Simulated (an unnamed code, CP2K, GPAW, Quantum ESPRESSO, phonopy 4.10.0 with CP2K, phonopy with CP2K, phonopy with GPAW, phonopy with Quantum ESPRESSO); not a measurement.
# Bi (P-3m1): zone-centre modes from displaced atoms, part 2 of 2

Wanted: relaxed cell and Γ modes of Bi (P-3m1), from more than one program.

Quantum ESPRESSO 7.5; DFT LDA, scalar-relativistic, plane waves, PseudoDojo norm-conserving pseudopotentials (first level; the others are named where they enter).

So far, highest optical zone-centre mode (no LO-TO term) (cm⁻¹): step 5 (from forces to phonons, Quantum ESPRESSO LDA (own cell)) 147; step 8 (force constants by phonopy, GPAW LDA (own cell)) 149.

## (10) Relaxing the cell, CP2K LDA DZVP-MOLOPT-SR-GTH

A level has its own equilibrium cell, which is sought here; levels that aren't relaxed below take the first one's cell. Gaussian orbitals (DZVP-MOLOPT-SR-GTH) carry the states and a plane-wave grid the density; both limit the forces.

This step: DFT LDA, Gaussian and plane waves, DZVP-MOLOPT-SR-GTH basis, GTH pseudopotentials (CP2K 2026.2).

The input, relax.py:

```python
import os
import numpy as np
from ase.io import read, write
from ase.units import Rydberg
from ase.calculators.cp2k import CP2K
from ase.constraints import FixSymmetry
from ase.optimize import BFGS
from ase.filters import FrechetCellFilter

INP = '''&FORCE_EVAL
 &DFT
  &XC
   &XC_FUNCTIONAL PADE
   &END
  &END
  &MGRID
   REL_CUTOFF 60
  &END
  &QS
   EPS_DEFAULT 1E-12
  &END
  &KPOINTS
   SCHEME MONKHORST-PACK 9 9 1
   GAMMA_CENTERED T
  &END
  &SCF
   EPS_SCF 2E-8
   SCF_GUESS ATOMIC
   ADDED_MOS 8
   &DIAGONALIZATION
   &END
   &MIXING
    METHOD BROYDEN_MIXING
    ALPHA 0.2
    NBUFFER 10
   &END
   &SMEAR
    METHOD FERMI_DIRAC
    ELECTRONIC_TEMPERATURE 300
   &END
  &END
 &END
&END'''

def calculator(label):
    return CP2K(command='mpirun -n 2 cp2k.psmp -s', label=label, xc=None, basis_set='DZVP-MOLOPT-SR-GTH', basis_set_file='BASIS_MOLOPT',
                potential_file='GTH_POTENTIALS', pseudo_potential='GTH-PADE', cutoff=800 * Rydberg, max_scf=200,
                stress_tensor=True, print_level='MEDIUM', inp=INP)

atoms = read('POSCAR')
atoms.set_constraint(FixSymmetry(atoms, symprec=1e-3))
atoms.calc = calculator('relax')
opt = BFGS(FrechetCellFilter(atoms, mask=[1, 1, 0, 0, 0, 1]), trajectory='relax.traj')
if not opt.run(fmax=0.002, steps=80):
    raise RuntimeError('relaxation not converged')
print('cell', atoms.cell.cellpar().round(4), 'volume per atom', round(atoms.get_volume() / len(atoms), 4))
```

The input, POSCAR:

```
Bi
 1.0000000000000000
     4.2107880127301867    0.0000000000000000    0.0000000000000000
    -2.1053940063650933    3.6466493889753337    0.0000000000000000
     0.0000000000000000    0.0000000000000000   20.0000000000000000
 Bi 
   2
Direct
  0.3333333333333334  0.6666666666666666  0.5429244000000000
  0.6666666666666666  0.3333333333333334  0.4570756000000000
```

Started as:

```console
> python relax.py
```

The program printed:

```text
[clock times left out]
Step          Energy          fmax
BFGS:    0     -305.111521        0.107907
BFGS:    1     -305.111842        0.077747
BFGS:    2     -305.112163        0.016137
BFGS:    3     -305.112170        0.014532
BFGS:    4     -305.112200        0.000032
cell [  4.2115   4.2115  20.      90.      90.     120.    ] volume per atom 153.6034
```

The steps of the relaxation:

| step | energy less that of the first step (eV) | largest force (eV/Å) | volume (Å³) |
| --- | --- | --- | --- |
| 1 | 0.0000 | 0.1079 | 307.11 |
| 2 | -0.0003 | 0.0777 | 306.93 |
| 3 | -0.0006 | 0.0050 | 306.60 |
| 4 | -0.0006 | 0.0042 | 306.66 |
| 5 | -0.0007 | 0.0000 | 307.21 |

| cell as run | before | after | change |
| --- | --- | --- | --- |
| a (Å) | 4.211 | 4.211 | +0.0 % |
| b (Å) | 4.211 | 4.211 | +0.0 % |

Final coordinates:

```xyz
2
Lattice="4.2115 0.0000 0.0000 -2.1057 3.6473 0.0000 0.0000 0.0000 20.0000" Properties=species:S:1:pos:R:3
Bi    0.0000    2.4315   10.8521
Bi    2.1057    1.2158    9.1479
```

Worked out from the results:

```
area per atom : 7.68 Å²
```

The free energy falls by 0.3 meV an atom, and the optimiser's largest gradient, the cell's included, ends at 3.2e-5 eV/Å.

## (11) Forces on displaced atoms, CP2K LDA DZVP-MOLOPT-SR-GTH (own cell)

In this tall cell the chosen directions point almost along c, so the in-plane shifts are only some thousandths of an Å and the in-plane and shear modes carry more noise.

The input, forces.py:

```python
import os
import numpy as np
from ase.io import read, write
from ase.units import Rydberg
from ase.calculators.cp2k import CP2K
from glob import glob

INP = '''&FORCE_EVAL
 &DFT
  &XC
   &XC_FUNCTIONAL PADE
   &END
  &END
  &MGRID
   REL_CUTOFF 60
  &END
  &QS
   EPS_DEFAULT 1E-12
  &END
  &KPOINTS
   SCHEME MONKHORST-PACK 9 9 1
   GAMMA_CENTERED T
  &END
  &SCF
   EPS_SCF 2E-8
   SCF_GUESS ATOMIC
   ADDED_MOS 8
   &DIAGONALIZATION
   &END
   &MIXING
    METHOD BROYDEN_MIXING
    ALPHA 0.2
    NBUFFER 10
   &END
   &SMEAR
    METHOD FERMI_DIRAC
    ELECTRONIC_TEMPERATURE 300
   &END
  &END
 &END
&END'''

def calculator(label):
    return CP2K(command='mpirun -n 2 cp2k.psmp -s', label=label, xc=None, basis_set='DZVP-MOLOPT-SR-GTH', basis_set_file='BASIS_MOLOPT',
                potential_file='GTH_POTENTIALS', pseudo_potential='GTH-PADE', cutoff=800 * Rydberg, max_scf=200,
                stress_tensor=False, print_level='MEDIUM', inp=INP)

forces = []
for name in sorted(glob('POSCAR-*')):
    atoms = read(name, format='vasp')
    atoms.calc = calculator(name.replace('POSCAR', 'disp'))
    forces.append(atoms.get_forces())
    print(name, 'energy', round(atoms.get_potential_energy(), 6), 'eV  largest force', round(float(abs(forces[-1]).max()), 5), 'eV/A', flush=True)
    atoms.calc.close()
np.save('forces.npy', np.array(forces))
```

The input, POSCAR:

```
Bi
 1.0000000000000000
     4.2114840394724542    0.0000000000000000    0.0000000000000000
    -2.1057420197362271    3.6472521658158517    0.0000000000000000
     0.0000000000000000    0.0000000000000000   20.0000000000000000
 Bi 
   2
Direct
  0.3333333333333333  0.6666666666666666  0.5426043000000000
  0.6666666666666666  0.3333333333333333  0.4573957000000000
```

The input, displace.py:

```python
import phonopy
from phonopy.interface.calculator import read_crystal_structure, write_supercells_with_displacements

cell, info = read_crystal_structure('POSCAR', interface_mode='vasp')
ph = phonopy.Phonopy(cell, supercell_matrix=[1, 1, 1], primitive_matrix='P')
ph.generate_displacements(distance=0.02)
write_supercells_with_displacements('vasp', ph.supercell, ph.supercells_with_displacements)
ph.save('phonopy_disp.yaml')
print(len(ph.supercells_with_displacements), 'displaced supercells of', len(ph.supercell), 'atoms')
```

Started as:

```console
> python displace.py
> python forces.py
```

The program printed:

```text
POSCAR-001 energy -305.11051 eV  largest force 0.16749 eV/A
POSCAR-002 energy -305.110478 eV  largest force 0.17184 eV/A
```

Worked out from the results:

```yaml
net_force_left_over_by_displaced_cell: 0, 0 eV/Å
```

The largest force component is 0.17 eV/Å.

## (12) From forces to phonons, CP2K LDA DZVP-MOLOPT-SR-GTH (own cell)

The input, phonons.py:

```python
import numpy as np
import phonopy

ph = phonopy.load('phonopy_disp.yaml', produce_fc=False, is_nac=False)
f = np.load('forces.npy')
ph.forces = f - f.mean(axis=1, keepdims=True)
ph.produce_force_constants()
ph.symmetrize_force_constants()
ph.run_qpoints([[0, 0, 0]])
print('THz', np.round(ph.qpoints.frequencies[0], 3))
ph.set_irreps([0, 0, 0], degeneracy_tolerance=0.05)
ph.show_irreps()
```

Started as:

```console
> python phonons.py
```

The program printed:

```text
THz [-0.    -0.     0.     3.562  3.562  4.503]

-------------------------------
  Irreducible representations
-------------------------------
q-point: [0. 0. 0.]
Point group: -3m
Point group at q-point: -3m

Original rotation matrices:

     1         2         3         4         5         6
 --------  --------  --------  --------  --------  --------
  1  0  0  -1  0  0   0 -1  0   0  1  0  -1  1  0   1 -1  0
  0  1  0   0 -1  0   1 -1  0  -1  1  0  -1  0  0   1  0  0
  0  0  1   0  0 -1   0  0  1   0  0 -1   0  0  1   0  0 -1

     7         8         9        10        11        12
 --------  --------  --------  --------  --------  --------
[...]
Transformation matrix:

 1.000 -0.000  0.000
 0.000  1.000  0.000
 0.000  0.000  1.000

Rotation matrices after transformation matrix:

     E         i        C3        S6        C3        S6
 --------  --------  --------  --------  --------  --------
[...]
C2'       sgd       C2'       sgd       C2'       sgd
 --------  --------  --------  --------  --------  --------
[...]
1  0  0  -1  0  0   0 -1  0   0  1  0  -1  1  0   1 -1  0
  0  0 -1   0  0  1   0  0 -1   0  0  1   0  0 -1   0  0  1

Character table:

  1 (  -0.000): Not found. Try adjusting tolerance value in IRREPS.
    ( 3,   0.0) ( 3, 180.0) ( 0,   0.0) ( 0,   0.0) ( 0,   0.0) ( 0,   0.0)
    ( 1, 180.0) ( 1,   0.0) ( 1, 180.0) ( 1,   0.0) ( 1, 180.0) ( 1,   0.0)

  4 (   3.562): Eg
    ( 2,   0.0) ( 2,   0.0) ( 1, 180.0) ( 1, 180.0) ( 1, 180.0) ( 1, 180.0)
    ( 0,   0.0) ( 0,   0.0) ( 0,   0.0) ( 0,   0.0) ( 0,   0.0) ( 0,   0.0)

  6 (   4.503): A1g
    ( 1,   0.0) ( 1,   0.0) ( 1,   0.0) ( 1,   0.0) ( 1,   0.0) ( 1,   0.0)
    ( 1,   0.0) ( 1,   0.0) ( 1,   0.0) ( 1,   0.0) ( 1,   0.0) ( 1,   0.0)
```

Numbers from this step:

```
highest optical zone-centre mode (no LO-TO term) : 150.2 cm⁻¹
lowest optical zone-centre mode                  : 118.8 cm⁻¹
```

No LO-TO term; unit eigenvectors of the mass-weighted matrix. Modes at Γ:

| mode | frequency (cm⁻¹) |
| --- | --- |
| 1 | 0.0 |
| 2 | 0.0 |
| 3 | 0.0 |
| 4 | 118.8 |
| 5 | 118.8 |
| 6 | 150.2 |

The highest optical mode goes from 147.2 cm⁻¹ in the first level to 150.2 cm⁻¹ in its own cell, of the same volume.

## (13) Side by side: Quantum ESPRESSO LDA PseudoDojo 62 (own cell) and CP2K LDA DZVP-MOLOPT-SR-GTH 800 (own cell)

Modes are paired by rank here, not by symmetry.

Numbers from this step:

```yaml
root_mean_square_difference: 1.71 cm⁻¹
largest_difference: 2.96 cm⁻¹
```

Mode numbers are those of the first run; the acoustic modes at Γ are left out. Frequencies side by side, by row:

| q (reciprocal lattice) | mode | Quantum ESPRESSO LDA PseudoDojo 62 (own cell) (cm⁻¹) | CP2K LDA DZVP-MOLOPT-SR-GTH 800 (own cell) (cm⁻¹) |
| --- | --- | --- | --- |
| 0 0 0 | 4 | 118.9 | 118.8 |
| 0 0 0 | 5 | 118.9 | 118.8 |
| 0 0 0 | 6 | 147.2 | 150.2 |

The largest difference on the solved modes is 3.0 cm⁻¹, 2.0 % of the first level's highest frequency.

## (14) All levels side by side

Results are set side by side.

Optical modes at the zone centre, no LO-TO term. Levels:

| level | volume (Å³/atom) | highest (cm⁻¹) | median (cm⁻¹) | lowest optical (cm⁻¹) | imaginary modes |
| --- | --- | --- | --- | --- | --- |
| Quantum ESPRESSO LDA PseudoDojo 62 (own cell) | 153.6 | 147.2 | 118.9 | 118.9 | 0 |
| GPAW LDA 500 (own cell) | 152.7 | 148.6 | 119 | 119 | 0 |
| CP2K LDA DZVP-MOLOPT-SR-GTH 800 (own cell) | 153.6 | 150.2 | 118.8 | 118.8 | 0 |

The highest mode spans 147.2 to 150.2 cm⁻¹ over the rows.

## (15) Results

```
space group after relaxation                                                   : P-3m1
highest and lowest optical mode, Quantum ESPRESSO LDA PseudoDojo 62 (own cell) : 147 and 119 cm⁻¹
highest and lowest optical mode, GPAW LDA 500 (own cell)                       : 149 and 119 cm⁻¹
highest and lowest optical mode, CP2K LDA DZVP-MOLOPT-SR-GTH 800 (own cell)    : 150 and 119 cm⁻¹
highest optical zone-centre mode (no LO-TO term) (first level)                 : 147.2 cm⁻¹
```

**Reading.** With Quantum ESPRESSO LDA the optical modes of Bi at the zone centre run from 119 to 147 cm⁻¹, so it is stable at Γ. Each in its own relaxed cell, GPAW LDA 500 misses Quantum ESPRESSO LDA PseudoDojo 62 by 0.53 %, and CP2K LDA DZVP-MOLOPT-SR-GTH 800, the farthest, misses it by 1.2 % of its highest frequency (root mean square). GPAW LDA 500 (own cell) and CP2K LDA DZVP-MOLOPT-SR-GTH 800 (own cell) stand 0.65 % apart by the same measure. Where modes are paired by rank, a crossing of modes can hide larger changes than these shares show. No row of the table has an imaginary mode at the zone centre; other wavevectors were not solved. These are harmonic frequencies at zero temperature: anharmonic shifts and linewidths and thermal expansion are left out. Spin-orbit coupling is left out, which can matter for the heavy elements here. The sheet is repeated along c with vacuum between and no cut of the Coulomb interaction. The unnamed code's run uses PAW files made for PBE under another functional. The sheet was typed on a prototype.

[Host names and launcher messages were left out of these logs when they were recorded.]

[Logs are printed without paths, hosts, clocks, repeated set-up lines and the standing remarks that a program may print on its own settings, such as how far it seeks lower states.]

[Hosts, paths, dates, database ids (printed as entryN), source tags and the programs' standing remarks are cut or masked in the printed files.]
